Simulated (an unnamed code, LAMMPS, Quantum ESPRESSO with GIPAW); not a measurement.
# 29Si and 27Al NMR of a model of fluorine-bearing aluminosilicate glass, part 2 of 2

LAMMPS, the unnamed code and Quantum ESPRESSO with GIPAW; PBE.

So far. Step 3 (Electric field gradients): The largest coupling is 17.3 MHz, on Al8 (Al[4]).

### Step 6. NMR parameters atom by atom (continued)

Gathered by surroundings (P_Q = |C_Q| (1 + η²/3)^½):

```
nucleus       surroundings  atoms  scale  mean (ppm)     range (ppm)  mean P_Q (MHz)
   29Si                 Q4      2  σ_iso       414.0  410.1 to 417.9               -
   29Si                 Q3      2  σ_iso       416.8  409.3 to 424.4               -
   27Al              Al[4]      4  σ_iso       493.1  489.7 to 498.5           12.84
    19F  non-bridging Si-F      1  σ_iso       298.3               -               -
    19F   bridging Al-F-Al      1  σ_iso       308.2               -               -
    19F  non-bridging Al-F      2  σ_iso       335.7  335.1 to 336.3               -
    19F             free F      3  σ_iso       389.3  385.6 to 391.6               -
   23Na              Na[6]      2  δ_iso         6.9     0.5 to 13.2            1.79
   23Na              Na[5]      4  δ_iso         2.7     -2.3 to 7.4            3.34
   23Na              Na[4]      1  δ_iso         0.5               -            2.51
    17O   bridging Si-O-Si      4  δ_iso        50.9    43.8 to 57.5            5.88
    17O  non-bridging Si-O      1  δ_iso        39.4               -            2.91
    17O   bridging Al-O-Si      6  δ_iso        30.1    27.6 to 35.4            4.61
    17O   bridging Al-O-Al      3  δ_iso         1.2     -3.8 to 9.0            3.24
```

Simulated spectrum: 23Na fast MAS, 18.8 T (211.9 MHz), central transition to second order, lines broadened by 2.5 ppm; rigid lattice, with dipolar and J couplings and satellite transitions left out.

δ (ppm), intensity and a bar:
```
     24.6       0.00 
     22.8       0.00 
     20.9       0.00 
     19.1       0.00 
     17.2       0.01 
     15.3       0.03 #
     13.5       0.27 ########
     11.9       0.56 #################
     11.6       0.55 ################
      9.8       0.18 #####
      7.9       0.19 ######
      6.1       0.58 #################
      5.8       0.60 ##################
      4.2       0.39 ############
      2.4       0.20 ######
      0.5       0.44 #############
     -1.3       0.88 ##########################
     -2.6       1.00 ##############################
     -3.2       0.98 #############################
     -5.1       0.70 #####################
     -6.9       0.45 #############
     -8.8       0.37 ###########
    -10.6       0.24 #######
    -12.5       0.18 #####
    -14.3       0.19 ######
    -16.2       0.14 ####
    -18.0       0.07 ##
    -19.9       0.05 ##
    -21.8       0.04 #
    -23.6       0.04 #
    -25.5       0.03 #
    -27.3       0.03 #
    -29.2       0.01 
    -31.0       0.00 
    -32.9       0.00 
    -34.7       0.00 
    -36.6       0.00 
    -38.4       0.00 
    -40.1       0.00
```

Well-separated maxima, weaker and overlapping ones left out (ppm: height): 11.9: 0.56, 5.8: 0.60, -2.6: 1.00.

Simulated spectrum: 17O fast MAS, 9.4 T (54.3 MHz), central transition to second order, lines broadened by 8 ppm; rigid lattice, with dipolar and J couplings and satellite transitions left out.

δ (ppm), intensity and a bar:
```
       92       0.00 
       83       0.00 
       74       0.00 
       66       0.00 
       57       0.01 
       48       0.04 #
       40       0.11 ###
       31       0.32 ##########
       22       0.46 ##############
       14       0.73 ######################
        5       0.76 #######################
       -4       0.81 ########################
      -12       0.93 ############################
      -19       1.00 ##############################
      -21       0.99 ##############################
      -30       0.83 #########################
      -38       0.63 ###################
      -47       0.31 #########
      -56       0.19 ######
      -64       0.13 ####
      -73       0.11 ###
      -82       0.09 ###
      -90       0.05 #
      -99       0.03 #
     -108       0.01 
     -116       0.01 
     -125       0.01 
     -134       0.01 
     -142       0.00 
     -151       0.00 
     -160       0.00 
     -168       0.00 
     -177       0.00 
     -186       0.00 
     -194       0.00 
     -203       0.00 
     -211       0.00
```

Well-separated maxima, weaker and overlapping ones left out (ppm: height): -19: 1.00.

### Step 7. Results

```
non-bridging anions per network cation : 0.50
29Si in Q4                             : 2 atoms, mean σ_iso 414.0 ppm
29Si in Q3                             : 2 atoms, mean σ_iso 416.8 ppm
27Al, Al with 4 neighbours             : 4 atoms, mean σ_iso 493.1 ppm, mean P_Q 12.84 MHz
19F, non-bridging Si-F                 : 1 atom, mean σ_iso 298.3 ppm
19F, bridging Al-F-Al                  : 1 atom, mean σ_iso 308.2 ppm
19F, non-bridging Al-F                 : 2 atoms, mean σ_iso 335.7 ppm
19F, free F                            : 3 atoms, mean σ_iso 389.3 ppm
23Na, Na with 6 neighbours             : 2 atoms, mean δ_iso 6.9 ppm, mean P_Q 1.79 MHz
23Na, Na with 5 neighbours             : 4 atoms, mean δ_iso 2.7 ppm, mean P_Q 3.34 MHz
23Na, Na with 4 neighbours             : 1 atom, mean δ_iso 0.5 ppm, mean P_Q 2.51 MHz
17O, bridging Si-O-Si                  : 4 atoms, mean δ_iso 50.9 ppm, mean P_Q 5.88 MHz
17O, non-bridging Si-O                 : 1 atom, mean δ_iso 39.4 ppm, mean P_Q 2.91 MHz
17O, bridging Al-O-Si                  : 6 atoms, mean δ_iso 30.1 ppm, mean P_Q 4.61 MHz
17O, bridging Al-O-Al                  : 3 atoms, mean δ_iso 1.2 ppm, mean P_Q 3.24 MHz
```

What this shows: The 36 atoms fall into 14 classes of surroundings; 29Si covers σ_iso 409.3 to 424.4 ppm over Q4 and Q3. The mean 29Si shift (read from the shieldings) (their first shells also differ in F and O) doesn't fall clearly at every step from Q3 to Q4 here (+2.8 ppm per bridge), as the usual order would have it. The 23Na classes overlap, and bond length explains only part of their spread (correlation with the shift -0.41 over 7 atoms). Non-bridging oxygens have smaller couplings than bridging ones (mean P_Q 2.9 against 4.7 MHz), as their bonds to the modifiers are more ionic. Al-O-Si bridges have a mean P_Q of 4.6 MHz and Si-O-Si bridges 5.9 MHz, the drop that parts them in ¹⁷O MQMAS. The cell grew by 11.5 % in volume. The shares of structural units belong to this one small cell, cooled at 50 K/ps, and are not those of a real glass; strain and the lack of motion tend to raise C_Q of tetrahedral and modifier sites. In tests on four oxide crystals this set-up gave field gradients 4 to 9 % above those of a second PAW code at oxygen, and 6 % below at Al in corundum. The response used a single k-point, (¼, ¼, ¼). In tests on three oxide cells of about 25 atoms that left errors of 1 to 3.5 ppm on Si and Al, under 1 ppm on B, Li and H and 5 to 12 ppm on O (r.m.s., against a shifted 2×2×2 mesh); other nuclei were not tested. Spans missed by up to 10 ppm on Si and Al and by tens of ppm on O, so none are given for anions.

Measured cost of this study's runs, whether or not they are used above (Na7Al4Si4O14F7, 36 atoms), on shared hosts:

| program | run | level | k-mesh | cutoff | hardware | wall time |
| --- | --- | --- | --- | --- | --- | --- |
| unnamed code | cell relaxation | PBE | 2×2×2 | 420 eV | 4 threads of Intel Xeon 6975P-C (Granite Rapids) | 2.3 min |
| unnamed code | SCF and fields at the nuclei | PBE | 2×2×2 | 420 eV | 4 threads of Intel Xeon 6975P-C (Granite Rapids) | 10 s |

Each time is that of one step. Some steps read the files of earlier runs, which need not all be listed here.

[Logs are printed without paths, hosts, clocks, repeated set-up lines and the standing remarks that a program may print on its own settings, such as how far it seeks lower states.]

[Hosts, paths, dates, database ids (printed as entryN), source tags and the programs' standing remarks are cut or masked in the printed files.]

[Where a shifted k mesh is named, it is that of the shielding runs; field gradients and relaxations by the unnamed code can have run on the unshifted mesh.]

[This study's Quantum ESPRESSO runs used a patched development version (8.0dev).]
